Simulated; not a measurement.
## Bi2Te3 quintuple layer under bismuthene, AB: dipole of the cell against applied field, fitted and tested on a withheld row

System: Bi2Te3 quintuple layer under bismuthene, AB, 3 Te and 4 Bi in the cell. Cell as run: a = 4.344, b = 4.344, c = 30.033 Å, angles 90.0, 90.0, 120.0°, 7 atoms. From the study “Stack of Bi2Te3 quintuple layer under bismuthene, shifted by a third of the diagonal in a perpendicular field”.

Method: plane-wave DFT, PBE-D3(BJ), built-in PAW; response to a field along the normal, atoms held. Semilocal functionals give gaps that are too small, and excitons are not included. The field series itself is without spin-orbit coupling.

Results; the value marked ? is withheld:

| applied field (V/Å) | dipole of the cell (e·Å) |
| --- | --- |
| -0.05 | -0.0382 |
| 0 | 0.0275 |
| 0.05 | 0.0932 |
| 0.1 | ? |
| 0.2 | 0.2903 |
| 0.3 | 0.4218 |

**Question.** Choose a law, fit it, and give the withheld dipole of the cell (applied field = 0.1 V/Å).

**Law.** In a weak field the induced dipole is proportional to the field, so the points should lie on a straight line whose intercept is the permanent dipole. In symbols, p = c0 + c1 F, with dipole of the cell in e·Å.

**Fit.** Least squares on 5 rows: the means are 0.1 for F and 0.15892 for the value; the sums about the means are Sxx = 0.085 and Sxy = 0.11171. So c1 = Sxy/Sxx = 1.31424 and c0 = 0.15892 − c1 × 0.1 = 0.027496.

| applied field (V/Å) | computed | fit | computed − fit |
| --- | --- | --- | --- |
| -0.05 | -0.0382 | -0.03822 | 0.00002 |
| 0 | 0.0275 | 0.02750 | 0.00000 |
| 0.05 | 0.0932 | 0.09321 | -0.00001 |
| 0.2 | 0.2903 | 0.29034 | -0.00004 |
| 0.3 | 0.4218 | 0.42177 | 0.00003 |

The slope, 1.31 e Å²/V, is the response of the cell; times 14.40 eV Å it is a polarisability volume α of 18.9 Å³. Over the cell's area of 16.35 Å², 4πα/A = 14.5 Å, which in a slab model is d (1 − 1/ε).

**Prediction.** At applied field = 0.1 V/Å the law predicts 0.15892 e·Å. The computed value is 0.1589 e·Å, within one unit of its last digit of the prediction. The row lies between fitted rows, so this is an interpolation. The miss is of the size of the rounding of the printed values.

Measured cost of this study's runs, whether or not they are used above (PBE-D3(BJ), Bi4Te3, 7 atoms, k-mesh 12×12×1, cutoff 420 eV), all on 8 threads of Arm Neoverse N1, shared host:

| run | runs | wall time |
| --- | --- | --- |
| SCF, bands and DOS | 2 | 54 to 58 s each |
| SCF and bands | 4 | 47 to 51 s each |

[Hosts, paths, dates, database ids (printed as entryN), source tags and the programs' standing remarks are cut or masked in the printed files.]

[Maps of the electrostatic potential energy from the program leave out the sawtooth potential of an applied field or a dipole correction, so their vacuum need not be flat; planar profiles and work functions include it.]
